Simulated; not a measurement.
# Simulated STM of Hf(0001)-(√3×√3)R30°-La surface alloy, part 3 of 3

Wanted: filled- and empty-state images of Hf(0001)-(√3×√3)R30°-La surface alloy.

Plane-wave DFT, PBEsol, built-in PAW (the session's first sound run).

So far, work function, upper face (eV): step 2 (relaxation) 3.24; step 3 (images and spectra) 3.25.

**4. The same run with other settings**

Level of this step: plane-wave DFT, PBEsol, built-in PAW; Tersoff-Hamann images.

A run with a changed input: it repeats the earlier run that gave the images with kpoints.mp_grid.grid from [12, 12, 1] to [3, 3, 1]; its output block differs too.

Input file input.yaml:

```yaml
crystal:
  lattice:
    - [5.5425625842, 0.0, 0.0]
    - [2.7712812921, 4.8, 0.0]
    - [0.0, 0.0, 25.4056]
  atoms:
    - { symbol: Hf, position: [1.7e-09, 0.3333333317, 0.3345719054] }
    - { symbol: Hf, position: [0.3333333317, 0.6666666667, 0.3345719054] }
    - { symbol: Hf, position: [0.6666666667, 1.7e-09, 0.3345719054] }
    - { symbol: Hf, position: [0.0, 0.0, 0.4342034827] }
    - { symbol: Hf, position: [0.3333333333, 0.3333333333, 0.4342034827] }
    - { symbol: Hf, position: [0.6666666667, 0.6666666667, 0.4342034827] }
    - { symbol: Hf, position: [-0.0097302931, 0.3430636264, 0.5339355195] }
    - { symbol: Hf, position: [0.3430636264, 0.6666666667, 0.5339355195] }
    - { symbol: Hf, position: [0.6666666667, -0.0097302931, 0.5339355195] }
    - { symbol: Hf, position: [0.0, 0.0, 0.6239646673] }
    - { symbol: Hf, position: [0.3333333333, 0.3333333333, 0.6239646673] }
    - { symbol: La, position: [0.6666666667, 0.6666666667, 0.6579075142] }
kpoints:
  mp_grid: { grid: [3, 3, 1] }
hamiltonian:
  xc: pbesol
scf:
  occupations: { method: fermi_dirac, width: 0.05 }
  convergence: { dr2_threshold: 1.0e-09 }
  n_extra_bands: 25
efield:
  axis: 3
  dipole_correction: true
  ramp_position: 0.97
  ramp_width: 0.06
output:
  band_densities: [{ e_range: [-0.7, 0] }, { e_range: [0, 0.7] }]
  write_potential: true
  write_density: true
  volumetric_format: npy
```

On the command line:

```bash
dft run input.yaml --threads 4 --pin off --max-ram 6144MiB --backend cpu --events-out ev --progress --plain --runs-dir out
```

Numbers of over 12 decimals in the logs are rounded to 6 here.

Output:

```text
[...]
Crystal: 12 atoms, lattice volume = 675.898 Å³
Basis set: ecut = 420 eV, 13237 PW (Γ)
Bands: 174, of which v1, the nominal top of the filled ones, is band 149 counted from 1 (148 counted from 0)
Symmetry: 6 space group operations
[...]
k-points: 3 of 9 (time reversal used)
[...]
SCF iter   1: F=—  HF=-177734.165708 eV  |F-HF|=—  |Δ(HF+E_count)|=         —  Δρ=8.34e-3  dr2=2.07e1  ethr=1.77e-3  p=0.042 e·Å  D=1.12e-2 V/Å  ΔV_dip=-0.28 eV  dr2_dipole=8.57e0  V_vac-E_F(+/−)=4.16/4.45 eV  ⟨swp⟩=6.7  Hψ=1907  notcnv=0  defer=4
[...]
SCF iter  14: F=-177733.704076 eV  HF=-177733.704076 eV  |F-HF|=7.86e-10  |Δ(HF+E_count)|=  2.62e-10  Δρ=7.29e-8  dr2=2.56e-10  ethr=1.00e-12  p=0.194 e·Å  D=5.19e-2 V/Å  ΔV_dip=-1.32 eV  dr2_dipole=8.74e-11  V_vac-E_F(+/−)=3.20/4.52 eV  ⟨swp⟩=12.7  Hψ=1855  notcnv=0
SCF 1 converged in 14 iterations: F = -177733.704076 eV  dr2 = 2.56e-10
[...]
SCF converged after 14 iterations
Free energy (F): -177733.704076 eV
[...]
Internal energy: -177733.535612 eV  (E = F + TS)
E sigma→0 (E₀):  -177733.619844 eV
Entropy (-TS):   -0.168464 eV (-14.039 meV/atom)
Fermi energy:    5.620512 eV
Dipole field:    D = 0.051937 V/Å  (p = 0.193997 e·Å, saw-weighted, corrected)
Work function:   Φ+ = 3.1987 eV   Φ− = 4.5182 eV
[...]
--- Band table (eV) ---
  k-point 0: bands = [... 145 lower, 5.5353, 5.5773, 5.6142, 5.6614, 5.7180, 5.7180, 5.7689, 5.7689, ... 21 higher]
  k-point 1: bands = [... 145 lower, 5.1493, 5.2768, 5.4502, 5.6206, 5.7323, 5.8741, 5.9309, 5.9597, ... 21 higher]
  k-point 2: bands = [... 145 lower, 4.9070, 5.4678, 5.5902, 5.5902, 5.6374, 6.0803, 6.0803, 6.2220, ... 21 higher]
--- Band densities, each state counted as filled ---
  window                                       electrons  max residual (eV)  cut levels
  e_range: [-0.7, 0]                            9.111111             2.0e-6           0
  e_range: [0, 0.7]                            12.000000             2.7e-4           0
```

Run time: 18 s. Hardware: 4 threads of Arm Neoverse V2, shared host; peak memory 1.8 GiB.

```csv
quantity,this run,earlier run,difference
"work function, upper face (eV)",3.199,3.249,-0.050
"work function, lower face (eV)",4.518,4.507,0.012
dipole along the normal (e·Å),0.1940,0.1849,0.0091
decay constant at -0.7 V (Å⁻¹),1.001,0.9619,0.039
"corrugation at -0.7 V, setpoint from 3 Å (Å)",0.4211,0.2884,0.13
decay constant at +0.7 V (Å⁻¹),0.8403,0.8548,-0.014
"corrugation at +0.7 V, setpoint from 3 Å (Å)",0.03010,0.1004,-0.070
```

What moves beyond 0.01 in its unit (for the dipole 0.5 % and 5e-5 e·Å, for corrugations under 0.1 Å a tenth of their size): corrugation at -0.7 V, setpoint from 3 Å (+0.133 Å), dipole along the normal (+0.00905 e·Å), corrugation at +0.7 V, setpoint from 3 Å (-0.0703 Å), work function, upper face (-0.05 eV) and decay constant at -0.7 V (+0.0394 Å⁻¹), among others.

The change shows in the results, which are not taken further.

**5. A changed input**

An input spoilt on purpose, to show how the run answers: it repeats the earlier run that gave the images with efield.axis from 3 to 0, and scf.max_iter set to 60; its output block differs too.

Edit input.yaml of step 4 so:

```diff
@@ -19,3 +19,3 @@
 kpoints:
-  mp_grid: { grid: [3, 3, 1] }
+  mp_grid: { grid: [12, 12, 1] }
 hamiltonian:
@@ -26,4 +26,5 @@
   n_extra_bands: 25
+  max_iter: 60
 efield:
-  axis: 3
+  axis: 0
   dipole_correction: true
```

Output:

```text
Error: invalid value for `efield.axis`: must be in [1, 3]; got 0
```

The job ended after 0.02 s (4 threads; peak memory 0.031 GiB).

The input was rejected at the start.

The program's message: “Error: invalid value for `efield.axis`: must be in [1, 3]; got 0”

The fault put into the input: an axis of 0, outside the range 1 to 3.

**6. Summary of results**

| Property | Result |
| --- | --- |
| work function | 3.25 eV |
| filled states, sample bias -0.2 V, setpoint the mean density at 3 Å | corrugation 0.13 Å, highest 1.6 Å off the nearest upper atom (Hf) |
| filled states, sample bias -0.2 V, setpoint the mean density at 5 Å | corrugation 0.076 Å, highest over Hf |
| filled states, sample bias -0.7 V, setpoint the mean density at 3 Å | corrugation 0.29 Å, highest 1.6 Å off the nearest upper atom (Hf) |
| filled states, sample bias -0.7 V, setpoint the mean density at 5 Å | corrugation 0.098 Å, highest over Hf |
| filled states, sample bias -1.5 V, setpoint the mean density at 3 Å | corrugation 0.43 Å, highest 1.6 Å off the nearest upper atom (Hf) |
| filled states, sample bias -1.5 V, setpoint the mean density at 5 Å | corrugation 0.17 Å, highest over Hf |
| empty states, sample bias +0.2 V, setpoint the mean density at 3 Å | corrugation 0.072 Å, highest 1.7 Å off the nearest upper atom (Hf) |
| empty states, sample bias +0.2 V, setpoint the mean density at 5 Å | corrugation 0.038 Å, highest 0.7 Å off the nearest upper atom (Hf) |
| empty states, sample bias +0.7 V, setpoint the mean density at 3 Å | corrugation 0.10 Å, highest 1.6 Å off the nearest upper atom (Hf) |
| empty states, sample bias +0.7 V, setpoint the mean density at 5 Å | corrugation 0.081 Å, highest over Hf |
| empty states, sample bias +1.5 V, setpoint the mean density at 3 Å | corrugation 0.14 Å, highest over La |
| empty states, sample bias +1.5 V, setpoint the mean density at 5 Å | corrugation 0.0096 Å, too flat to name a site |

What this shows: The bright spots lie over a site between the upper atoms or, by bias and height, over Hf in the filled states and over a site between the upper atoms or, by bias and height, over a point to the side of Hf or, by bias and height, over Hf or, by bias and height, over La in the empty states, with corrugations from 0.0096 to 0.43 Å. Between 3 and 5 Å the density falls as exp(−2κz) with κ from 0.76 to 1.01 Å⁻¹, so the current drops by a factor of 4.6 to 7.5 per ångström. The Tersoff-Hamann model takes an s-wave tip and leaves out forces between tip and sample. The in-plane cell was held at the value typed in, not relaxed. Spin-orbit coupling is left out, which matters for the bands of elements this heavy.

[Logs are printed without paths, hosts, clocks, repeated set-up lines and the standing remarks that a program may print on its own settings, such as how far it seeks lower states.]

[Hosts, paths, dates, database ids (printed as entryN), source tags and the programs' standing remarks are cut or masked in the printed files.]
